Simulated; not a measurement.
Records of electronic-structure calculations.

### Quasi-harmonic thermodynamics of YC (hypothetical, Fm-3m)

It takes space group Fm-3m (No. 225, cubic). The conventional cell has a = 5.033 Å, b = 5.033 Å, c = 5.033 Å, α = 90.00°, β = 90.00°, γ = 90.00°. Y has 6 C at 2.52 Å nearest. Nearest to C lie 6 Y at 2.52 Å. Farther neighbours are not listed.

```
method                                           : DFT PBEsol, scalar-relativistic, plane waves, PAW
program                                          : unnamed code
settings of one run                              : cutoff 487.2 eV, 16×16×16 k-mesh, Methfessel-Paxton occupations, smearing width 0.15 eV, highest temperature 1200 K, 4×4×4 q-mesh
cost                                             : 7 runs, 57 min in all on 4 threads of Arm Neoverse V2, shared host (the runs of this entry)
notes                                            : The structure was built from a prototype and need not be the compound’s stable phase. The program’s warnings: thermal expansion settings.
settings of these figures                        : PBEsol, 487.2 eV, k 16×16×16, q 4×4×4
volume expansion coefficient at 298 K            : 22.63 1e-6/K
C_P at 298 K                                     : 22.69 J/mol-atom/K
entropy at 298 K                                 : 25 J/mol-atom/K
isothermal bulk modulus at 298 K                 : 125.9 GPa
Grüneisen parameter at 298 K                     : 1.225
volume at 298 K                                  : 16.07 Å³/atom
principal linear expansion coefficients at 298 K : 7.542, 7.542, 7.542 1e-6/K
```

Near room temperature YC (hypothetical) expands by 22.6 × 10⁻⁶/K in volume by PBEsol, with C_P = 22.7 J/(mol K) per mole of atoms and B_T = 126 GPa. C_P at room temperature is 91 % of the classical 3R an atom, so the stiffest modes are still partly frozen out. In this metal the study includes the electrons' free energy, which adds a term that grows with temperature, so the heat capacities need not level off at 3R.

[Logs are printed without paths, hosts, clocks, repeated set-up lines and the standing remarks that a program may print on its own settings, such as how far it seeks lower states.]

[Hosts, paths, dates, database ids (printed as entryN), source tags and the programs' standing remarks are cut or masked in the printed files.]

[A step with changed settings may run another functional than the one named; its input shows which.]
